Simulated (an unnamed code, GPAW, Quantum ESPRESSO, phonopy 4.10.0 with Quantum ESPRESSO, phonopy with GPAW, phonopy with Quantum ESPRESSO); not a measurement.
## RbTaTe3 (Pm-3m): frozen phonons in the unit cell

Is this structure of RbTaTe3 (Pm-3m) stable at the zone centre, and do the programs agree?

Main program and level: Quantum ESPRESSO 7.5; DFT PBEsol, plane waves, GBRV ultrasoft pseudopotentials (first level).

The structure was built from a prototype and need not be the compound's stable phase.

## (1) Starting point

It takes space group Pm-3m (No. 221, cubic). Conventional cell: a = 5.529 Å, b = 5.529 Å, c = 5.529 Å, α = 90.00°, β = 90.00°, γ = 90.00°. Nearest to Rb lie 12 Te at 3.91 Å. Nearest to Ta lie 6 Te at 2.76 Å. Nearest to Te lie 2 Ta at 2.76 Å and 4 Rb at 3.91 Å. Farther neighbours and most contacts between anions are not listed.

## (2) A first look

A cheap run with smearing and empty bands tells whether the crystal has a gap, which sets the smearing width and the k meshes later on.

This step: DFT PBEsol, scalar-relativistic, plane waves, PAW; PAW set soft_1 (unnamed code).

Input file input.yaml:

```yaml
crystal:
  lattice:
    - [5.529, 0.0, 0.0]
    - [0.0, 5.529, 0.0]
    - [0.0, 0.0, 5.529]
  atoms:
    - { symbol: Rb, position: [0.0, 0.0, 0.0] }
    - { symbol: Ta, position: [0.5, 0.5, 0.5] }
    - { symbol: Te, position: [0.5, 0.5, 0.0] }
    - { symbol: Te, position: [0.5, 0.0, 0.5] }
    - { symbol: Te, position: [0.0, 0.5, 0.5] }
kpoints:
  mp_grid: { grid: [4, 4, 4] }
hamiltonian:
  xc: pbesol
  pseudopotentials: { kind: paw, paw: { folder: soft_1 }, xc_functional: pbe }
scf:
  occupations: { method: gaussian, width: 0.1 }
output:
  forces: true
  stress: true
  eigenvalues: true
```

Started as:

```
$ dft run input.yaml --threads 4 --pin off --max-ram 9216MiB --backend cpu --events-out ev --progress --plain --runs-dir out
```

Numbers of over 12 decimals in the logs are rounded to 6 here.

The program printed:

```text
Engine: dft, aarch64-unknown-linux-gnu
Pseudopotentials: kind: paw
Pseudopotential: Rb, paw, valence charge 9, recommended cutoff 420 eV (normal), soft_1/Rb.paw
Pseudopotential: Ta, paw, valence charge 13, recommended cutoff 420 eV (normal), soft_1/Ta.paw
Pseudopotential: Te, paw, valence charge 16, recommended cutoff 420 eV (normal), soft_1/Te.paw
Functional definition: PBEsol
  exchange = pbesol_x
  correlation = pbesol_c
Crystal: 5 atoms, lattice volume = 169.021 Å³
Basis set: ecut = 420 eV, 3287 PW (Γ), exchange–correlation on 80×80×80 points (8 copies of the dense FFT grid, shifted against one another)
Bands: 42, of which v1, the nominal top of the filled ones, is band 35 counted from 1 (34 counted from 0)
Symmetry: 48 space group operations
Space group: Pm-3m (ITA 221), of the structure as read, at distance tolerance 5.5e-5 Å
k-points: 10 of 64
[...]
--- Forces (eV/Å), atoms counted from 1 ---
  atom   1  Rb    -0.00000000     0.00000000     0.00000000
  atom   2  Ta     0.00000000     0.00000000    -0.00000000
  atom   3  Te     0.00000000    -0.00000000     0.00000000
  atom   4  Te     0.00000000    -0.00000000    -0.00000000
  atom   5  Te     0.00000000     0.00000000     0.00000000
  max |Σ_I F_I| component: 1.66e-28 eV/Å
--- Stress (GPa, compression-positive) ---
       -2.056210       0.000000       0.000000
        0.000000      -2.056210       0.000000
       -0.000000       0.000000      -2.056210
  P = ⅓ Tr σ = -2.0562 GPa (-20.562 kbar)
--- Band table (eV; the first three rows and the last of 10) ---
  k-point 0: bands = [... 31 lower, 7.0537, 7.2440, 7.2440, 7.2440, 7.8916, 7.8916, 7.8916, 8.9936, ... 3 higher]
  k-point 1: bands = [... 31 lower, 6.4699, 6.7268, 7.2650, 7.5314, 7.5314, 8.7917, 8.7917, 9.0315, ... 3 higher]
  k-point 2: bands = [... 31 lower, 5.7823, 6.4618, 7.2865, 7.5034, 7.5034, 9.0523, 9.3370, 9.5018, ... 3 higher]
  k-point 9: bands = [... 31 lower, 4.1868, 8.5248, 8.5248, 8.5248, 9.4557, 9.4557, 9.4557, 10.7297, ... 3 higher]
[key lines of the parts left out:]
SCF converged after 8 iterations
Free energy (F): -33730.932311 eV
Fermi energy:    8.171014 eV
```

Run time: 1.1 s. Hardware: 4 threads of Arm Neoverse V2, shared host; peak memory 0.5 GiB; 3.9 s of CPU time.

Numbers from this step:

```
pressure          : -2.056 GPa
volume per atom   : 33.80 Å³
gap on the k-mesh : 0 eV
```

No gap opens on this mesh, so smearing is kept; the start stands at -2.1 GPa.

## (3) The level's own cell, Quantum ESPRESSO PBEsol

A level has its own equilibrium cell, which is sought here; levels that aren't relaxed below take the first one's cell. Plane waves with GBRV ultrasoft potentials: the basis doesn't move with the atoms and converges with the cutoff.

This step: DFT PBEsol, plane waves, GBRV ultrasoft pseudopotentials (Quantum ESPRESSO 7.5).

Input file relax.py:

```python
import os
import numpy as np
from ase.io import read, write
from ase.calculators.espresso import Espresso, EspressoProfile
from ase.constraints import FixSymmetry
from ase.optimize import BFGS
from ase.filters import FrechetCellFilter

def calculator(label):
    return Espresso(profile=EspressoProfile(command='mpirun -n 4 pw.x -nk 4', pseudo_dir=os.path.abspath('pseudo')), directory=label,
                    pseudopotentials={'Rb': 'Rb.upf', 'Ta': 'Ta.upf', 'Te': 'Te.upf'}, kpts=(6, 6, 6),
                    input_data=dict(ecutwfc=54.0, ecutrho=324.0, occupations='smearing', smearing='fd', degauss=0.00735, conv_thr=1e-10,
                                    mixing_beta=0.7, electron_maxstep=200, tprnfor=True, tstress=True, disk_io='none'))

atoms = read('POSCAR')
atoms.set_constraint(FixSymmetry(atoms, symprec=1e-3))
atoms.calc = calculator('relax')
opt = BFGS(FrechetCellFilter(atoms), trajectory='relax.traj')
if not opt.run(fmax=0.002, steps=80):
    raise RuntimeError('relaxation not converged')
print('cell', atoms.cell.cellpar().round(4), 'volume per atom', round(atoms.get_volume() / len(atoms), 4))
```

Input file POSCAR:

```
Rb Ta Te
 1.0000000000000000
     5.5289999999999999    0.0000000000000000    0.0000000000000000
     0.0000000000000000    5.5289999999999999    0.0000000000000000
     0.0000000000000000    0.0000000000000000    5.5289999999999999
 Rb  Ta  Te 
   1   1   3
Direct
  0.0000000000000000  0.0000000000000000  0.0000000000000000
  0.5000000000000000  0.5000000000000000  0.5000000000000000
  0.5000000000000000  0.5000000000000000  0.0000000000000000
  0.5000000000000000  0.0000000000000000  0.5000000000000000
  0.0000000000000000  0.5000000000000000  0.5000000000000000
```

Started as:

```
$ python relax.py
```

The program printed:

```text
[clock times left out]
Step          Energy          fmax
BFGS:    0    -3731.950076        0.340295
BFGS:    1    -3731.954794        0.310492
BFGS:    2    -3731.977372        0.013780
BFGS:    3    -3731.977432        0.000451
cell [ 5.4703  5.4703  5.4703 90.     90.     90.    ] volume per atom 32.7391
```

Step by step:

```csv
step,energy less that of the first step (eV),volume (Å³)
1,0.0000,169.02
2,-0.0047,168.53
3,-0.0273,163.48
4,-0.0274,163.70
```

```csv
"conventional cell, symmetrised",before,after,change
a (Å),5.529,5.470,-1.1 %
b (Å),5.529,5.470,-1.1 %
c (Å),5.529,5.470,-1.1 %
volume (Å³/atom),33.80,32.74,-3.2 %
```

The relaxed structure:

```xyz
5
Lattice="5.4703 0.0000 0.0000 0.0000 5.4703 0.0000 0.0000 0.0000 5.4703" Properties=species:S:1:pos:R:3 pbc="T T T"
Rb    0.0000    0.0000    0.0000
Ta    2.7352    2.7352    2.7352
Te    2.7352    2.7352    0.0000
Te    2.7352    0.0000    2.7352
Te    0.0000    2.7352    2.7352
```

Numbers from this step:

```
volume per atom : 32.74 Å³
```

The cutoff is raised for this step, since the stress converges more slowly than the forces and a low one would shrink the cell.

## (4) Displaced cells, Quantum ESPRESSO PBEsol (own cell)

At the zone centre all cells move alike, so single atoms of the unit cell are moved, by 0.03 Å along the few directions that symmetry leaves unlike.

Input file forces.py:

```python
import os
import numpy as np
from ase.io import read, write
from ase.calculators.espresso import Espresso, EspressoProfile
from glob import glob

def calculator(label):
    return Espresso(profile=EspressoProfile(command='mpirun -n 4 pw.x -nk 4', pseudo_dir=os.path.abspath('pseudo')), directory=label,
                    pseudopotentials={'Rb': 'Rb.upf', 'Ta': 'Ta.upf', 'Te': 'Te.upf'}, kpts=(6, 6, 6),
                    input_data=dict(ecutwfc=40.0, ecutrho=240.0, occupations='smearing', smearing='fd', degauss=0.00735, conv_thr=1e-10,
                                    mixing_beta=0.7, electron_maxstep=200, tprnfor=True, tstress=False, disk_io='none'))

forces = []
for name in sorted(glob('POSCAR-*')):
    atoms = read(name, format='vasp')
    atoms.calc = calculator(name.replace('POSCAR', 'disp'))
    forces.append(atoms.get_forces())
    print(name, 'energy', round(atoms.get_potential_energy(), 6), 'eV  largest force', round(float(abs(forces[-1]).max()), 5), 'eV/A', flush=True)
np.save('forces.npy', np.array(forces))
```

Input file POSCAR:

```
Rb Ta Te
 1.0000000000000000
     5.4703128000000003    0.0000000000000000    0.0000000000000000
     0.0000000000000000    5.4703128000000003    0.0000000000000000
     0.0000000000000000    0.0000000000000000    5.4703128000000003
 Rb  Ta  Te 
   1   1   3
Direct
  0.0000000000000000  0.0000000000000000  0.0000000000000000
  0.5000000000000000  0.5000000000000000  0.5000000000000000
  0.5000000000000000  0.5000000000000000  0.0000000000000000
  0.5000000000000000  0.0000000000000000  0.5000000000000000
  0.0000000000000000  0.5000000000000000  0.5000000000000000
```

Input file displace.py:

```python
import phonopy
from phonopy.interface.calculator import read_crystal_structure, write_supercells_with_displacements

cell, info = read_crystal_structure('POSCAR', interface_mode='vasp')
ph = phonopy.Phonopy(cell, supercell_matrix=[1, 1, 1], primitive_matrix='P')
ph.generate_displacements(distance=0.03)
write_supercells_with_displacements('vasp', ph.supercell, ph.supercells_with_displacements)
ph.save('phonopy_disp.yaml')
print(len(ph.supercells_with_displacements), 'displaced supercells of', len(ph.supercell), 'atoms')
```

Started as:

```
$ python displace.py
$ python forces.py
```

The program printed:

```text
POSCAR-001 energy -3731.933857 eV  largest force 0.02475 eV/A
POSCAR-002 energy -3731.932385 eV  largest force 0.1975 eV/A
POSCAR-003 energy -3731.931609 eV  largest force 0.2266 eV/A
```

The largest force components lie between 0.025 and 0.23 eV/Å. The forces are taken at 40 Ry, well under the cutoff of the relaxation, so they carry a larger basis error.

## (5) From forces to phonons, Quantum ESPRESSO PBEsol (own cell)

Forces over shifts give the constants, symmetry fills in the rest, and the drift of the forces is removed so that the acoustic modes vanish at Γ.

Input file phonons.py:

```python
import numpy as np
import phonopy

ph = phonopy.load('phonopy_disp.yaml', produce_fc=False, is_nac=False)
f = np.load('forces.npy')
ph.forces = f - f.mean(axis=1, keepdims=True)
ph.produce_force_constants()
ph.symmetrize_force_constants()
ph.run_qpoints([[0, 0, 0]])
print('THz', np.round(ph.qpoints.frequencies[0], 3))
ph.set_irreps([0, 0, 0], degeneracy_tolerance=0.05)
ph.show_irreps()
```

Started as:

```
$ python phonons.py
```

The program printed:

```text
THz [-0.    -0.     0.     0.301  0.301  0.301  1.115  1.115  1.115  1.795
  1.795  1.795  5.244  5.244  5.244]

-------------------------------
  Irreducible representations
-------------------------------
q-point: [0. 0. 0.]
Point group: m-3m
Point group at q-point: m-3m

Original rotation matrices:

     1         2         3         4         5         6
 --------  --------  --------  --------  --------  --------
  1  0  0  -1  0  0   0 -1  0   0  1  0  -1  0  0   1  0  0
  0  1  0   0 -1  0   1  0  0  -1  0  0   0 -1  0   0  1  0
  0  0  1   0  0 -1   0  0  1   0  0 -1   0  0  1   0  0 -1

     7         8         9        10        11        12
 --------  --------  --------  --------  --------  --------
  0  1  0   0 -1  0   1  0  0  -1  0  0   0 -1  0   0  1  0
 -1  0  0   1  0  0   0 -1  0   0  1  0  -1  0  0   1  0  0
  0  0  1   0  0 -1   0  0 -1   0  0  1   0  0 -1   0  0  1

    13        14        15        16        17        18
 --------  --------  --------  --------  --------  --------
 -1  0  0   1  0  0   0  1  0   0 -1  0   0  0  1   0  0 -1
  0  1  0   0 -1  0   1  0  0  -1  0  0   1  0  0  -1  0  0
  0  0 -1   0  0  1   0  0 -1   0  0  1   0  1  0   0 -1  0

    19        20        21        22        23        24
 --------  --------  --------  --------  --------  --------
  0  0  1   0  0 -1   0  0  1   0  0 -1   0  0  1   0  0 -1
  0 -1  0   0  1  0  -1  0  0   1  0  0   0  1  0   0 -1  0
  1  0  0  -1  0  0   0 -1  0   0  1  0  -1  0  0   1  0  0

    25        26        27        28        29        30
 --------  --------  --------  --------  --------  --------
  0  0 -1   0  0  1   0  0 -1   0  0  1   0  0 -1   0  0  1
  1  0  0  -1  0  0   0 -1  0   0  1  0  -1  0  0   1  0  0
  0 -1  0   0  1  0  -1  0  0   1  0  0   0  1  0   0 -1  0

    31        32        33        34        35        36
 --------  --------  --------  --------  --------  --------
  0  0 -1   0  0  1   0  1  0   0 -1  0   1  0  0  -1  0  0
[...]
37        38        39        40        41        42
 --------  --------  --------  --------  --------  --------
[...]
43        44        45        46        47        48
 --------  --------  --------  --------  --------  --------
[...]
Transformation matrix:

 1.000  0.000  0.000
 0.000  1.000  0.000
 0.000  0.000  1.000

Rotation matrices after transformation matrix:

     E         i        C4        S4       C4^2       sgh
 --------  --------  --------  --------  --------  --------
[...]
C4        S4       C4^2       sgh       C2        sgd
 --------  --------  --------  --------  --------  --------
[...]
C4^2       sgh       C2        sgd       C3        S6
 --------  --------  --------  --------  --------  --------
[...]
C2        sgd       C3        S6        C4        S4
 --------  --------  --------  --------  --------  --------
[...]
C3        S6        C2        sgd       C3        S6
 --------  --------  --------  --------  --------  --------
[...]
C4        S4        C3        S6        C4        S4
 --------  --------  --------  --------  --------  --------
[...]
0  1  0   0 -1  0   0  0  1   0  0 -1   0  0  1   0  0 -1
  1  0  0  -1  0  0   1  0  0  -1  0  0   0 -1  0   0  1  0

    C3        S6        C2        sgd       C3        S6
 --------  --------  --------  --------  --------  --------
  0 -1  0   0  1  0  -1  0  0   1  0  0   0 -1  0   0  1  0
  0  0  1   0  0 -1   0  0  1   0  0 -1   0  0 -1   0  0  1
 -1  0  0   1  0  0   0  1  0   0 -1  0   1  0  0  -1  0  0

    C2        sgd       C3        S6        C4        S4
 --------  --------  --------  --------  --------  --------
 -1  0  0   1  0  0   0  1  0   0 -1  0   1  0  0  -1  0  0
  0  0 -1   0  0  1   0  0 -1   0  0  1   0  0 -1   0  0  1
  0 -1  0   0  1  0  -1  0  0   1  0  0   0  1  0   0 -1  0

Character table:

  1 (  -0.000): T1u
    ( 3,   0.0) ( 3, 180.0) ( 1,   0.0) ( 1, 180.0) ( 1, 180.0) ( 1,   0.0)
    ( 1,   0.0) ( 1, 180.0) ( 1, 180.0) ( 1,   0.0) ( 1, 180.0) ( 1,   0.0)
    ( 1, 180.0) ( 1,   0.0) ( 1, 180.0) ( 1,   0.0) ( 0,   0.0) ( 0,   0.0)
    ( 1, 180.0) ( 1,   0.0) ( 0,   0.0) ( 0,   0.0) ( 1,   0.0) ( 1, 180.0)
    ( 0,   0.0) ( 0,   0.0) ( 1, 180.0) ( 1,   0.0) ( 0,   0.0) ( 0,   0.0)
    ( 1,   0.0) ( 1, 180.0) ( 0,   0.0) ( 0,   0.0) ( 1,   0.0) ( 1, 180.0)
    ( 0,   0.0) ( 0,   0.0) ( 1, 180.0) ( 1,   0.0) ( 0,   0.0) ( 0,   0.0)
    ( 1, 180.0) ( 1,   0.0) ( 0,   0.0) ( 0,   0.0) ( 1,   0.0) ( 1, 180.0)

  4 (   0.301): T1u
    ( 3,   0.0) ( 3, 180.0) ( 1,   0.0) ( 1, 180.0) ( 1, 180.0) ( 1,   0.0)
    ( 1,   0.0) ( 1, 180.0) ( 1, 180.0) ( 1,   0.0) ( 1, 180.0) ( 1,   0.0)
    ( 1, 180.0) ( 1,   0.0) ( 1, 180.0) ( 1,   0.0) ( 0,   0.0) ( 0,   0.0)
    ( 1, 180.0) ( 1,   0.0) ( 0,   0.0) ( 0,   0.0) ( 1,   0.0) ( 1, 180.0)
    ( 0,   0.0) ( 0,   0.0) ( 1, 180.0) ( 1,   0.0) ( 0,   0.0) ( 0,   0.0)
    ( 1,   0.0) ( 1, 180.0) ( 0,   0.0) ( 0,   0.0) ( 1,   0.0) ( 1, 180.0)
    ( 0,   0.0) ( 0,   0.0) ( 1, 180.0) ( 1,   0.0) ( 0,   0.0) ( 0,   0.0)
    ( 1, 180.0) ( 1,   0.0) ( 0,   0.0) ( 0,   0.0) ( 1,   0.0) ( 1, 180.0)

  7 (   1.115): T2u
[...]
10 (   1.795): T1u
[...]
13 (   5.244): T1u
    ( 3,   0.0) ( 3, 180.0) ( 1,   0.0) ( 1, 180.0) ( 1, 180.0) ( 1,   0.0)
    ( 1,   0.0) ( 1, 180.0) ( 1, 180.0) ( 1,   0.0) ( 1, 180.0) ( 1,   0.0)
    ( 1, 180.0) ( 1,   0.0) ( 1, 180.0) ( 1,   0.0) ( 0,   0.0) ( 0,   0.0)
    ( 1, 180.0) ( 1,   0.0) ( 0,   0.0) ( 0,   0.0) ( 1,   0.0) ( 1, 180.0)
    ( 0,   0.0) ( 0,   0.0) ( 1, 180.0) ( 1,   0.0) ( 0,   0.0) ( 0,   0.0)
    ( 1,   0.0) ( 1, 180.0) ( 0,   0.0) ( 0,   0.0) ( 1,   0.0) ( 1, 180.0)
    ( 0,   0.0) ( 0,   0.0) ( 1, 180.0) ( 1,   0.0) ( 0,   0.0) ( 0,   0.0)
    ( 1, 180.0) ( 1,   0.0) ( 0,   0.0) ( 0,   0.0) ( 1,   0.0) ( 1, 180.0)
```

Worked out from the results:

```
highest optical zone-centre mode (no LO-TO term) : 174.9 cm⁻¹
lowest optical zone-centre mode                  : 10.05 cm⁻¹
```

No LO-TO term; unit eigenvectors of the mass-weighted matrix. Modes at Γ, with each element's share of the kinetic energy:

```csv
mode,frequency (cm⁻¹),symmetry,Rb %,Ta %,Te %
1,0.0,T1u,13,28,59
2,0.0,T1u,13,28,59
3,0.0,T1u,13,28,59
4,10.1,T1u,14,51,35
5,10.1,T1u,14,51,35
6,10.1,T1u,14,51,35
7,37.2,T2u,0,0,100
8,37.2,T2u,0,0,100
9,37.2,T2u,0,0,100
10,59.9,T1u,73,1,26
11,59.9,T1u,73,1,26
12,59.9,T1u,73,1,26
13,174.9,T1u,0,20,80
14,174.9,T1u,0,20,80
15,174.9,T1u,0,20,80
```

Displacements in mode 9 (37.2 cm⁻¹), the largest set to 1:
```
Rb1  0.00  0.00  0.00
Ta2  0.00  0.00  0.00
Te3  0.00 -0.05  0.00
Te4  0.00  0.00  1.00
Te5  0.00  0.05 -1.00
```

Displacements in mode 13 (174.9 cm⁻¹), the largest set to 1:
```
Rb1  0.02  0.00  0.00
Ta2 -0.43  0.00  0.00
Te3 -0.20  0.00  0.00
Te4 -0.20  0.00  0.00
Te5  1.00  0.00  0.00
```

The lowest optical mode at Γ lies at 10 cm⁻¹.

## (6) Forces on displaced atoms, GPAW LDA

Plane waves don't move with the atoms and converge with the cutoff; the PAW setups add fixed atomic parts.

This step: DFT LDA, scalar-relativistic, plane waves, GPAW PAW setups (GPAW 26.7.0).

Input file forces.py:

```python
import os
import numpy as np
from ase.io import read, write
from gpaw import GPAW, PW, FermiDirac
from glob import glob
from ase.parallel import parprint, world

def calculator(label):
    return GPAW(mode=PW(500), xc='LDA', kpts={'size': (8, 8, 8), 'gamma': True}, occupations=FermiDirac(0.1),
                convergence={'forces': 1e-4, 'density': 1e-7}, maxiter=200, txt=label + '.txt')

forces = []
for name in sorted(glob('POSCAR-*')):
    atoms = read(name, format='vasp')
    atoms.calc = calculator(name.replace('POSCAR', 'disp'))
    forces.append(atoms.get_forces())
    parprint(name, 'energy', round(atoms.get_potential_energy(), 6), 'eV  largest force', round(float(abs(forces[-1]).max()), 5), 'eV/A', flush=True)
if world.rank == 0:
    np.save('forces.npy', np.array(forces))
```

POSCAR is that of step 4.

displace.py is that of step 4.

Started as:

```
$ python displace.py
$ mpirun -n 4 gpaw python forces.py
```

The program printed:

```text
POSCAR-001 energy -25.356341 eV  largest force 0.02137 eV/A
POSCAR-002 energy -25.355066 eV  largest force 0.1645 eV/A
POSCAR-003 energy -25.354281 eV  largest force 0.20007 eV/A
```

Worked out from the results:

* net force left over, by displaced cell: 0, 0, 0 eV/Å

The largest force components lie between 0.021 and 0.20 eV/Å.

(Continued in part 2 of 2.)

[Host names and launcher messages were left out of these logs when they were recorded.]

[Logs are printed without paths, hosts, clocks, repeated set-up lines and the standing remarks that a program may print on its own settings, such as how far it seeks lower states.]

[Hosts, paths, dates, database ids (printed as entryN), source tags and the programs' standing remarks are cut or masked in the printed files.]
